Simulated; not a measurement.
# Rh(100) + 3 layers Pd(100) / 5.0 Å vacuum / Rh(100): current against voltage

Aim: the current through Rh(100) + 3 layers Pd(100) / 5.0 Å vacuum / Rh(100) against voltage, with the density solved under bias.

Main program and level: unnamed code; plane-wave DFT, PBE, PAW files; density and current solved under bias between two reservoirs (Landauer), atoms on ideal sites; PAW set soft_1, in the first sound run; inputs show where later runs differ.

**1. The structure**

The cell holds 29 atoms: 26 Rh and 3 Pd. Its edges and angles: a = 2.689 Å, b = 2.689 Å, c = 70.674 Å, α = 90.0°, β = 90.0°, γ = 90.0°. It derives from Rh and Pd. Regions: left lead, 16 atoms (13 Rh and 3 Pd); right lead, 13 atoms (13 Rh). Vacuum lies along c.

**2. The bias sweep**

The density is solved on a 7×7 mesh with one point along the slab's normal, since vacuum closes the cell; the transmission takes a finer 16×16 mesh, because tunnelling weighs small parts of the zone. The current is taken at 300 K, and the energy step of 0.036 eV resolves that Fermi function; the density is filled with the wider smearing of 0.1 eV, which the coarser mesh needs. The outer part of each lead acts as a reservoir. Both signs of the bias are run because the two electrodes differ.

input.yaml reads:

```yaml
crystal:
  lattice:
    - [2.6891977995, 0.0, 0.0]
    - [0.0, 2.6891977995, 0.0]
    - [0.0, 0.0, 70.6744432608]
  atoms:
    - { symbol: Rh, position: [0.0, 0.0, 0.0990457042] }
    - { symbol: Rh, position: [0.5, 0.5, 0.1259514697] }
    - { symbol: Rh, position: [0.0, 0.0, 0.1528572353] }
    - { symbol: Rh, position: [0.5, 0.5, 0.1797630008] }
    - { symbol: Rh, position: [0.0, 0.0, 0.2066687663] }
    - { symbol: Rh, position: [0.5, 0.5, 0.2335745319] }
    - { symbol: Rh, position: [0.0, 0.0, 0.2604802974] }
    - { symbol: Rh, position: [0.5, 0.5, 0.287386063] }
    - { symbol: Rh, position: [0.0, 0.0, 0.3142918285] }
    - { symbol: Rh, position: [0.5, 0.5, 0.341197594] }
    - { symbol: Rh, position: [0.0, 0.0, 0.3681033596] }
    - { symbol: Rh, position: [0.5, 0.5, 0.3950091251] }
    - { symbol: Rh, position: [0.0, 0.0, 0.4219148906] }
    - { symbol: Pd, position: [0.5, 0.5, 0.4497618543] }
    - { symbol: Pd, position: [0.0, 0.0, 0.478550016] }
    - { symbol: Pd, position: [0.5, 0.5, 0.5073381778] }
    - { symbol: Rh, position: [0.5, 0.5, 0.5780851094] }
    - { symbol: Rh, position: [0.0, 0.0, 0.6049908749] }
    - { symbol: Rh, position: [0.5, 0.5, 0.6318966404] }
    - { symbol: Rh, position: [0.0, 0.0, 0.658802406] }
    - { symbol: Rh, position: [0.5, 0.5, 0.6857081715] }
    - { symbol: Rh, position: [0.0, 0.0, 0.712613937] }
    - { symbol: Rh, position: [0.5, 0.5, 0.7395197026] }
    - { symbol: Rh, position: [0.0, 0.0, 0.7664254681] }
    - { symbol: Rh, position: [0.5, 0.5, 0.7933312337] }
    - { symbol: Rh, position: [0.0, 0.0, 0.8202369992] }
    - { symbol: Rh, position: [0.5, 0.5, 0.8471427647] }
    - { symbol: Rh, position: [0.0, 0.0, 0.8740485303] }
    - { symbol: Rh, position: [0.5, 0.5, 0.9009542958] }
kpoints:
  mp_grid: { grid: [7, 7, 1] }
hamiltonian:
  xc: pbe
  pseudopotentials: { kind: paw, paw: { folder: soft_1 } }
scf:
  occupations: { method: fermi_dirac, width: 0.1 }
  max_iter: 80
output:
  current_voltage:
    leads: [[5, 7], [21, 23]]
    bias: [0.5, -0.5, 1.0, -1.0]
    kmesh: [16, 16]
    de: 0.036
    electrode_ends: [15, 16]
  write_potential: true
  write_density: true
  volumetric_format: npy
  elf: true
```

Run with:

```bash
$ dft run input.yaml --threads 4 --pin off --max-ram 15360MiB --backend cpu --events-out ev --progress --plain --runs-dir out
```

Numbers of over 12 decimals in the logs are rounded to 6 here.

Output:

```text
Engine: dft, aarch64-unknown-linux-gnu
Pseudopotentials: kind: paw
Pseudopotential: Rh, paw, valence charge 17, recommended cutoff 420 eV (normal), soft_1/Rh.paw
Pseudopotential: Pd, paw, valence charge 18, recommended cutoff 420 eV (normal), soft_1/Pd.paw
Functional definition: PBE
  parameter kappa = 0.804
  parameter beta = 0.066725
  exchange = pbe_x(kappa = kappa, mu = beta*pi^2/3)
  correlation = pbe_c(beta = beta)
Crystal: 29 atoms, lattice volume = 511.102 Å³
Basis set: ecut = 420 eV, 10105 PW (Γ)
Bands: 298, of which v1, the nominal top of the filled ones, is band 248 counted from 1 (247 counted from 0)
Symmetry: 8 space group operations
Space group: P4mm (ITA 99), of the structure as read, at distance tolerance 8.0e-5 Å
k-points: 10 of 49
Non-local potential: Rh, projectors of the file, l = 0: 3, l = 1: 2, l = 2: 2, l = 3: 1
Non-local potential: Pd, projectors of the file, l = 0: 2, l = 1: 2, l = 2: 2, l = 3: 1
PAW form: soft (Blöchl's): semilocal exchange-correlation on the pseudo side does not see the compensation charge
PAW one-centre angular grid: Rh, 590 points (default); XC on 64 Gauss nodes
PAW one-centre angular grid: Pd, 590 points (default); XC on 64 Gauss nodes
Initial wavefunctions: pseudopotential atomic-orbital guess
Functional: x = pbe(κ = 0.804, μ = 0.219515), c = pbe(β = 0.066725)
SCF iter   1: F=—  HF=-187430.741904 eV  |F-HF|=—  |Δ(HF+E_count)|=         —  Δρ=2.22e-1  dr2=1.57e4  ethr=3.10e-3  ⟨swp⟩=6.2  Hψ=11216  notcnv=0  defer=100
preconditioner: auto → LDOS  [metal: Δε(μ)=0.026 eV  Ē_g=6.507 eV  σ=0.100 eV  W_gap=0.06  n_scr=184 (ndim 8)  ℏωp=26.7 eV  f_vac=0.192  D(μ)=49.13/eV (n_scr^D=628)  β→1.0]
SCF iter   2: F=—  HF=-187429.726004 eV  |F-HF|=—  |Δ(HF+E_count)|=    1.02e0  Δρ=1.69e-1  dr2=3.16e2  ethr=3.10e-3  ⟨swp⟩=4.0  Hψ=9687  notcnv=0  defer=128
SCF iter   3: F=—  HF=-187393.776465 eV  |F-HF|=—  |Δ(HF+E_count)|=    3.59e1  Δρ=4.26e-2  dr2=2.43e2  ethr=3.10e-3  ⟨swp⟩=3.5  Hψ=7854  notcnv=0  defer=170
SCF iter   4: F=—  HF=-187392.571851 eV  |F-HF|=—  |Δ(HF+E_count)|=    1.20e0  Δρ=1.87e-2  dr2=1.15e2  ethr=3.10e-3  ⟨swp⟩=2.3  Hψ=4568  notcnv=0  defer=155
SCF iter   5: F=—  HF=-187392.269110 eV  |F-HF|=—  |Δ(HF+E_count)|=   3.03e-1  Δρ=9.29e-3  dr2=2.65e1  ethr=3.10e-3  ⟨swp⟩=2.2  Hψ=3168  notcnv=0  defer=147
SCF iter   6: F=—  HF=-187392.165848 eV  |F-HF|=—  |Δ(HF+E_count)|=   1.03e-1  Δρ=6.89e-3  dr2=1.69e1  ethr=3.10e-3  ⟨swp⟩=2.0  Hψ=3147  notcnv=0  defer=148
SCF iter   7: F=—  HF=-187392.153421 eV  |F-HF|=—  |Δ(HF+E_count)|=   1.24e-2  Δρ=1.50e-3  dr2=1.88e0  ethr=3.10e-3  ⟨swp⟩=1.2  Hψ=3154  notcnv=0  defer=146
SCF iter   8: F=—  HF=-187392.137198 eV  |F-HF|=—  |Δ(HF+E_count)|=   1.62e-2  Δρ=5.72e-4  dr2=1.97e-1  ethr=3.80e-4  ⟨swp⟩=1.9  Hψ=3526  notcnv=0  defer=146
SCF iter   9: F=—  HF=-187392.132609 eV  |F-HF|=—  |Δ(HF+E_count)|=   4.59e-3  Δρ=2.51e-4  dr2=2.80e-3  ethr=3.97e-5  ⟨swp⟩=1.9  Hψ=3986  notcnv=0  defer=146
SCF iter  10: F=—  HF=-187392.132566 eV  |F-HF|=—  |Δ(HF+E_count)|=   4.31e-5  Δρ=1.00e-4  dr2=1.26e-4  ethr=5.64e-7  ⟨swp⟩=1.7  Hψ=3666  notcnv=0  defer=146
SCF iter  11: F=—  HF=-187392.132598 eV  |F-HF|=—  |Δ(HF+E_count)|=   3.21e-5  Δρ=4.36e-5  dr2=5.21e-4  ethr=2.54e-8  ⟨swp⟩=2.0  Hψ=4712  notcnv=0  defer=146
SCF iter  12: F=—  HF=-187392.132592 eV  |F-HF|=—  |Δ(HF+E_count)|=   5.66e-6  Δρ=2.47e-5  dr2=6.00e-5  ethr=2.54e-8  ⟨swp⟩=1.7  Hψ=2860  notcnv=0  defer=146
SCF iter  13: F=—  HF=-187392.133199 eV  |F-HF|=—  |Δ(HF+E_count)|=   6.07e-4  Δρ=1.14e-5  dr2=1.17e-5  ethr=1.21e-8  ⟨swp⟩=1.4  Hψ=3125  notcnv=0  defer=146
SCF iter  14: F=—  HF=-187392.133199 eV  |F-HF|=—  |Δ(HF+E_count)|=   1.41e-7  Δρ=3.56e-6  dr2=3.62e-7  ethr=2.36e-9  ⟨swp⟩=2.0  Hψ=3681  notcnv=0  defer=146
SCF iter  15: F=—  HF=-187392.133199 eV  |F-HF|=—  |Δ(HF+E_count)|=   1.40e-8  Δρ=1.55e-6  dr2=2.79e-7  ethr=2.02e-11  ⟨swp⟩=12.7  Hψ=9150  notcnv=0
SCF iter  16: F=-187392.133199 eV  HF=-187392.133199 eV  |F-HF|=6.96e-9  |Δ(HF+E_count)|=   1.31e-9  Δρ=5.63e-7  dr2=7.32e-9  ethr=2.02e-11  ⟨swp⟩=1.8  Hψ=6382  notcnv=0
SCF 1 converged in 16 iterations: F = -187392.133199 eV  dr2 = 7.32e-9
  greatest PAW one-centre occupation: 1.000 electrons in one spin orbital (limit 2), on the Rh atom at site 11 (counted from 0), in its partial waves of l = 0
bias +0 V, iteration  1: dr2 4.85e-2 eV, mean Fermi level 16.3003 eV
bias +0 V, iteration  2: dr2 4.59e-3 eV, mean Fermi level 16.3023 eV
bias +0 V, iteration  3: dr2 5.97e-4 eV, mean Fermi level 16.3006 eV
bias +0 V, iteration  4: dr2 6.80e-5 eV, mean Fermi level 16.3020 eV
bias +0 V, iteration  5: dr2 1.07e-5 eV, mean Fermi level 16.3028 eV
bias +0 V, iteration  6: dr2 5.51e-7 eV, mean Fermi level 16.3031 eV
bias +0 V, iteration  7: dr2 3.59e-8 eV, mean Fermi level 16.3030 eV
bias +0.5 V, iteration  1: dr2 2.10e3 eV, mean Fermi level 16.2667 eV
bias +0.5 V, iteration  2: dr2 1.88e2 eV, mean Fermi level 16.2851 eV
bias +0.5 V, iteration  3: dr2 5.56e0 eV, mean Fermi level 16.2791 eV
bias +0.5 V, iteration  4: dr2 1.64e-1 eV, mean Fermi level 16.2829 eV
bias +0.5 V, iteration  5: dr2 2.72e-2 eV, mean Fermi level 16.2828 eV
bias +0.5 V, iteration  6: dr2 2.28e-3 eV, mean Fermi level 16.2828 eV
bias +0.5 V, iteration  7: dr2 1.03e-4 eV, mean Fermi level 16.2828 eV
bias +0.5 V, iteration  8: dr2 3.32e-5 eV, mean Fermi level 16.2825 eV
bias +0.5 V, iteration  9: dr2 3.34e-5 eV, mean Fermi level 16.2827 eV
bias +0.5 V, iteration 10: dr2 2.54e-6 eV, mean Fermi level 16.2826 eV
bias +0.5 V, iteration 11: dr2 2.33e-7 eV, mean Fermi level 16.2826 eV
bias +0.5 V, iteration 12: dr2 8.22e-8 eV, mean Fermi level 16.2827 eV
bias -0.5 V, iteration  1: dr2 5.83e-2 eV, mean Fermi level 16.3244 eV
bias -0.5 V, iteration  2: dr2 5.27e-3 eV, mean Fermi level 16.3241 eV
bias -0.5 V, iteration  3: dr2 1.31e-3 eV, mean Fermi level 16.3242 eV
bias -0.5 V, iteration  4: dr2 2.37e-5 eV, mean Fermi level 16.3241 eV
bias -0.5 V, iteration  5: dr2 8.45e-6 eV, mean Fermi level 16.3241 eV
bias -0.5 V, iteration  6: dr2 3.08e-7 eV, mean Fermi level 16.3241 eV
bias -0.5 V, iteration  7: dr2 4.29e-8 eV, mean Fermi level 16.3241 eV
bias +1 V, iteration  1: dr2 3.91e-1 eV, mean Fermi level 16.2632 eV
bias +1 V, iteration  2: dr2 5.57e-2 eV, mean Fermi level 16.2630 eV
bias +1 V, iteration  3: dr2 7.99e-3 eV, mean Fermi level 16.2627 eV
bias +1 V, iteration  4: dr2 4.90e-4 eV, mean Fermi level 16.2626 eV
bias +1 V, iteration  5: dr2 3.61e-5 eV, mean Fermi level 16.2626 eV
bias +1 V, iteration  6: dr2 1.43e-5 eV, mean Fermi level 16.2624 eV
bias +1 V, iteration  7: dr2 1.96e-6 eV, mean Fermi level 16.2625 eV
bias +1 V, iteration  8: dr2 4.23e-7 eV, mean Fermi level 16.2625 eV
bias +1 V, iteration  9: dr2 8.98e-8 eV, mean Fermi level 16.2625 eV
bias -1 V, iteration  1: dr2 5.97e-1 eV, mean Fermi level 16.3474 eV
bias -1 V, iteration  2: dr2 6.88e-2 eV, mean Fermi level 16.3464 eV
bias -1 V, iteration  3: dr2 7.86e-2 eV, mean Fermi level 16.3471 eV
bias -1 V, iteration  4: dr2 1.18e-3 eV, mean Fermi level 16.3466 eV
bias -1 V, iteration  5: dr2 1.49e-4 eV, mean Fermi level 16.3466 eV
bias -1 V, iteration  6: dr2 2.15e-5 eV, mean Fermi level 16.3464 eV
bias -1 V, iteration  7: dr2 7.12e-6 eV, mean Fermi level 16.3464 eV
bias -1 V, iteration  8: dr2 1.34e-6 eV, mean Fermi level 16.3464 eV
bias -1 V, iteration  9: dr2 4.91e-7 eV, mean Fermi level 16.3464 eV
bias -1 V, iteration 10: dr2 7.26e-8 eV, mean Fermi level 16.3464 eV
transmission: 234 of 2340 steps passed
transmission: 468 of 2340 steps passed
[...]
transmission: 2385 of 2385 steps passed
WARN: The output density's exchange-correlation potential varies sharply where the density is thin. Do not read a vacuum level from v_tot or v_xc, or from such a field of the output density. On a cell that repeats whose density bears no net charge and no dipole along the vacuum's axis use v_es (v_loc + v_h of the components); under efield.dipole_correction with no amplitude use v_es + v_field, which holds any externa [...]
SCF converged after 16 iterations
Free energy (F): -187392.133199 eV
Harris-Foulkes:  -187392.133199 eV  (|F-HF|=6.96e-9)
Internal energy: -187390.876477 eV  (E = F + TS)
E sigma→0 (E₀):  -187391.504838 eV
Entropy (-TS):   -1.256722 eV (-43.335 meV/atom)
Fermi energy:    16.299269 eV
--- Per-component energies (eV) ---
  E_band       = -5462.774143
  E_kinetic    = 15314.553522
  E_local      = -917227.103617  (includes V_loc(G=0)·N_el)
  E_nonlocal   = 8870.133662
  E_hartree    = 451740.565728
  E_xc         = -5659.271626
  E_vxc        = -7105.341277  (∫ρ·V_xc dr)
  E_paw        = -105121.196932  (= ΣΔE_a)
  E_vpaw       = -8796.179015  (= ΣTr[D̂ρ^β])
  E_aug_tail   = 0.002865  (compensation charges beyond the density's cutoff)
  E_ewald      = 364691.439920
  E_smearing   = -1.256722  (= −TS)
  E_closure    = 0.000000  (closes the sum)
  Σ components = -187392.133199   (vs F -187392.133199, Δ=0.00e0)
--- Band table (eV; the first three rows and the last of 10) ---
  k-point 0: bands = [... 244 lower, 15.9586, 15.9675, 15.9928, 15.9928, 16.1347, 16.1542, 16.1849, 16.1849, ... 46 higher]
  k-point 1: bands = [... 244 lower, 15.6304, 15.6455, 15.6662, 15.6879, 15.7295, 15.8805, 15.8916, 15.9140, ... 46 higher]
  k-point 2: bands = [... 244 lower, 15.7565, 15.8273, 15.8307, 15.8531, 15.9271, 15.9398, 15.9499, 15.9830, ... 46 higher]
  k-point 9: bands = [... 244 lower, 16.9645, 16.9655, 16.9670, 16.9693, 16.9708, 16.9738, 16.9750, 16.9887, ... 46 higher]
--- Current–voltage curve ---
  leads      : [5, 7] from 7.00 to 29.82 and [21, 23] from 40.86 to 63.67 Å, reservoirs outside 21.52 and 49.15
  electrodes : end at 35.86 and 40.86 Å
  density    : 327 bands, filled at a thermal energy of 1.000e-1 eV; current at 300 K
  bias (V)   current (A)   every other point   every other energy   edges, levels   drop (V)   electrons moved   misfit (meV)   iterations
        +0      0.0000e0            0.0000e0             0.0000e0        0.0000e0     +0.000            0.00e0           20.8   7
      +0.5     3.1926e-6           2.6934e-6            3.1828e-6       5.7014e-8     +0.487           8.06e-3           20.6   12
      -0.5    -3.1410e-6          -3.2566e-6           -3.1246e-6       3.4840e-8     -0.484          -7.81e-3           19.8   7
        +1     6.0590e-6           5.6332e-6            6.0815e-6       8.2091e-7     +0.973           1.59e-2           20.4   9
        -1    -6.2350e-6          -6.2399e-6           -6.2452e-6       1.6023e-8     -0.966          -1.55e-2           25.8   10
  At 0 V the conductance is 6.0610e-6 S, 8.3810e13 S/m².
```

Run time: 29 min. Hardware: 4 threads of Arm Neoverse V2, shared host; peak memory 4.3 GiB.

The column dr2 measures how far the density is from self-consistency, as an energy; F and HF (Harris–Foulkes) agree once it is small.

Numbers from this step:

```yaml
free_energy: -187392.1332 eV
energy_at_zero_smearing: -187391.5048 eV
fermi_energy: 16.30 eV
conductance_at_0_v: 8.38e13 S/m²
conductance_at_0_v_per_cell: 0.07823 G₀
current_at_0p5_v: 3.19e-6 A
voltage_drop_at_0p5_v: 0.4870 V
current_at_minus_0p5_v: -3.14e-6 A
voltage_drop_at_minus_0p5_v: -0.4844 V
current_at_1_v: 6.06e-6 A
voltage_drop_at_1_v: 0.9733 V
current_at_minus_1_v: -6.23e-6 A
voltage_drop_at_minus_1_v: -0.9663 V
cell_area: 7.232 Å²
i_v_at_the_lowest_positive_bias_per_cell: 0.08241 G₀
```

Cell area 7.232 Å². Current through one cell, I against bias:

| bias (V) | current through one cell, I (μA) |
| --- | --- |
| -1.000 | -6.23 |
| -0.500 | -3.14 |
| 0.000 | 0 |
| 0.500 | 3.19 |
| 1.000 | 6.06 |

Curves for up to five of the biases; the window between the two Fermi levels is ±V/2. Transmission per spin, zone mean against energy, zero at the mean Fermi level; read off at these points:

| energy (eV) | 0 V | 0.5 V | -0.5 V | 1 V | -1 V |
| --- | --- | --- | --- | --- | --- |
| -0.792 | - | - | - | 0.0525 | 0.0631 |
| -0.720 | - | - | - | 0.0579 | 0.0551 |
| -0.648 | - | - | - | 0.0584 | 0.0640 |
| -0.540 | - | 0.124 | 0.0929 | 0.0794 | 0.0625 |
| -0.468 | - | 0.0893 | 0.0737 | 0.0605 | 0.0710 |
| -0.396 | - | 0.126 | 0.103 | 0.0713 | 0.0744 |
| -0.324 | - | 0.112 | 0.0832 | 0.0944 | 0.0845 |
| -0.252 | 0.0835 | 0.0889 | 0.0922 | 0.0913 | 0.0789 |
| -0.144 | 0.0884 | 0.101 | 0.100 | 0.104 | 0.0985 |
| -0.108 | 0.0922 | 0.0962 | 0.0875 | 0.0961 | 0.0796 |
| -0.072 | 0.0871 | 0.0883 | 0.0794 | 0.0869 | 0.0773 |
| 0.000 | 0.0761 | 0.0716 | 0.0787 | 0.0765 | 0.0845 |
| 0.072 | 0.0783 | 0.0751 | 0.0751 | 0.0896 | 0.0779 |
| 0.144 | 0.0747 | 0.0759 | 0.0830 | 0.0717 | 0.0810 |
| 0.252 | 0.0670 | 0.0720 | 0.0692 | 0.0635 | 0.0812 |
| 0.324 | - | 0.0683 | 0.0749 | 0.0711 | 0.0876 |
| 0.396 | - | 0.0655 | 0.0722 | 0.0698 | 0.0794 |
| 0.468 | - | 0.0653 | 0.0700 | 0.0721 | 0.0745 |
| 0.540 | - | 0.0627 | 0.0721 | 0.0617 | 0.0797 |
| 0.648 | - | - | - | 0.0679 | 0.0813 |
| 0.720 | - | - | - | 0.0682 | 0.0774 |
| 0.792 | - | - | - | 0.0728 | 0.0793 |

Table of open channels of the leads at 0 V, zone mean by energy, zero at the Fermi level:

| energy (eV) | channels left | channels right |
| --- | --- | --- |
| -0.288 | 1.91 | 1.89 |
| -0.252 | 1.94 | 1.92 |
| -0.216 | 1.92 | 1.98 |
| -0.180 | 2.08 | 2.05 |
| -0.144 | 2.11 | 2.11 |
| -0.108 | 2.23 | 2.23 |
| -0.072 | 2.23 | 2.30 |
| -0.036 | 2.30 | 2.30 |
| 0.000 | 2.33 | 2.33 |
| 0.036 | 2.27 | 2.27 |
| 0.072 | 2.25 | 2.23 |
| 0.108 | 2.30 | 2.28 |
| 0.144 | 2.28 | 2.28 |
| 0.180 | 2.14 | 2.23 |
| 0.216 | 2.33 | 2.36 |
| 0.252 | 2.42 | 2.42 |
| 0.288 | 2.42 | 2.42 |

The Hartree potential energy less that at 0 V, planar mean by z:

| z (Å) | 0.5 V (eV) | -0.5 V (eV) | 1 V (eV) | -1 V (eV) |
| --- | --- | --- | --- | --- |
| 0.0 | -0.0198 | 0.0214 | -0.0376 | 0.0466 |
| 2.5 | 0.0962 | -0.0950 | 0.195 | -0.186 |
| 5.0 | 0.207 | -0.205 | 0.415 | -0.408 |
| 7.5 | 0.229 | -0.229 | 0.459 | -0.457 |
| 10.0 | 0.229 | -0.229 | 0.458 | -0.456 |
| 12.5 | 0.228 | -0.228 | 0.457 | -0.454 |
| 15.0 | 0.227 | -0.225 | 0.454 | -0.450 |
| 17.5 | 0.224 | -0.222 | 0.448 | -0.444 |
| 20.0 | 0.224 | -0.222 | 0.447 | -0.445 |
| 22.5 | 0.224 | -0.223 | 0.449 | -0.447 |
| 25.0 | 0.222 | -0.221 | 0.444 | -0.443 |
| 27.5 | 0.223 | -0.223 | 0.446 | -0.446 |
| 30.0 | 0.224 | -0.225 | 0.447 | -0.450 |
| 32.5 | 0.222 | -0.222 | 0.445 | -0.444 |
| 35.0 | 0.216 | -0.218 | 0.431 | -0.437 |
| 37.5 | 0.128 | -0.126 | 0.251 | -0.262 |
| 40.0 | -0.262 | 0.256 | -0.523 | 0.508 |
| 42.5 | -0.262 | 0.256 | -0.528 | 0.510 |
| 45.0 | -0.263 | 0.259 | -0.527 | 0.516 |
| 47.5 | -0.263 | 0.261 | -0.525 | 0.517 |
| 50.0 | -0.264 | 0.263 | -0.527 | 0.524 |
| 52.5 | -0.265 | 0.266 | -0.530 | 0.531 |
| 55.0 | -0.266 | 0.266 | -0.531 | 0.534 |
| 57.5 | -0.268 | 0.269 | -0.536 | 0.539 |
| 60.0 | -0.270 | 0.271 | -0.540 | 0.543 |
| 62.5 | -0.270 | 0.271 | -0.541 | 0.543 |
| 65.0 | -0.266 | 0.267 | -0.531 | 0.537 |
| 67.5 | -0.167 | 0.169 | -0.332 | 0.342 |
| 70.0 | -0.0511 | 0.0527 | -0.100 | 0.109 |

Electrostatic potential energy in the ca plane at fractional y = 0.500, with atoms of Rh and Pd within 0.2 Å of it. With pseudopotentials it is smooth inside the atoms' cores, unlike the true potential.

Ten even steps from '0' (-57 eV) to '9' (21 eV), each cell a mean:
```
99988999999998889999999988999999999888999999
98644689999985458999999755689999998656899999
97310379999851015899998522479999985213799999
96200169999840004899997300269999984101599999
97200279999841015899998410379999985102699999
98522589999973237999998643589999997435899999
99877899999987778999999877899999999778999999
99999999999999999999999999999999999999999999
```
Columns run along c (16.0 Å, from fractional 0.32 to 0.55 of the cell; values clipped at the 3rd and 97th percentile), rows up along a (2.7 Å). Atoms in or near the plane, at fractional coordinates: Rh at (0.34, 0.50), Rh at (0.40, 0.50), Pd at (0.45, 0.50), Pd at (0.51, 0.50).

ELF in the ca plane at fractional y = 0.500, with atoms of Rh and Pd within 0.2 Å of it. It is the smooth field of the valence electrons, not physical close to the nuclei.

Ten even steps from '0' (0.01) to '9' (0.75), each cell a mean:
```
33233233333333322333333233222222222232211000
32455423333335653332222355422222223454321000
23688632222258885222223544542222235445521000
24899842222379996322224533552211235324531000
24799742222368986222223533542211235434521000
33577533223246763222223455532222224555421000
33334233333323432333332334322222222343211000
33333333333333333333333222222222222222211000
```
Columns run along c (16.0 Å, from fractional 0.32 to 0.55 of the cell), rows up along a (2.7 Å). Atoms in or near the plane, at fractional coordinates: Rh at (0.34, 0.50), Rh at (0.40, 0.50), Pd at (0.45, 0.50), Pd at (0.51, 0.50).

Valence density in the ca plane at fractional y = 0.500, with atoms of Rh and Pd within 0.2 Å of it. It is the smooth field of the valence electrons, not physical close to the nuclei.

Ten even steps from '0' (0 e/Å³) to '9' (15 e/Å³), each cell a mean:
```
00000000000000000000000000000000000000000000
00011000000001110000000011000000000111000000
00245200000013531000000255300000001463000000
00378300000026861000000389510000002796100000
00366300000015751000000277400000002685100000
00122100000002320000000123100000000232000000
00000000000000000000000000000000000000000000
00000000000000000000000000000000000000000000
```
Columns run along c (16.0 Å, from fractional 0.32 to 0.55 of the cell), rows up along a (2.7 Å). Atoms in or near the plane, at fractional coordinates: Rh at (0.34, 0.50), Rh at (0.40, 0.50), Pd at (0.45, 0.50), Pd at (0.51, 0.50).

The biased cycles converged, and the potential of a lead differs from one period to the next by at most 26 meV, within some hundredths of an eV as wanted.

By hand: at 1 V the transmission averages 0.0793 per spin between −V/2 and V/2, so I ≈ G0 T V = 7.748×10⁻⁵ S × 0.0793 × 1 V = 6.1e-6 A, against 6.1e-6 A from the program's sum.

**3. Slope of the curve**

This step: plane-wave DFT, PBE, PAW files; density and current solved under bias between two reservoirs (Landauer), differences of the sweep; PAW set soft_1.

dI/dV by differences against bias:

| bias (V) | dI/dV by differences (G0 a cell) |
| --- | --- |
| -0.750 | 0.0799 |
| -0.250 | 0.0811 |
| 0.250 | 0.0824 |
| 0.750 | 0.0740 |

Rectification, by row:

| \|V\| (V) | I(+V) / \|I(-V)\| |
| --- | --- |
| 0.5 | 1.016 |
| 1 | 0.9718 |

(Part 1 of 2 ends here.)

[Logs are printed without paths, hosts, clocks, repeated set-up lines and the standing remarks that a program may print on its own settings, such as how far it seeks lower states.]

[Hosts, paths, dates, database ids (printed as entryN), source tags and the programs' standing remarks are cut or masked in the printed files.]
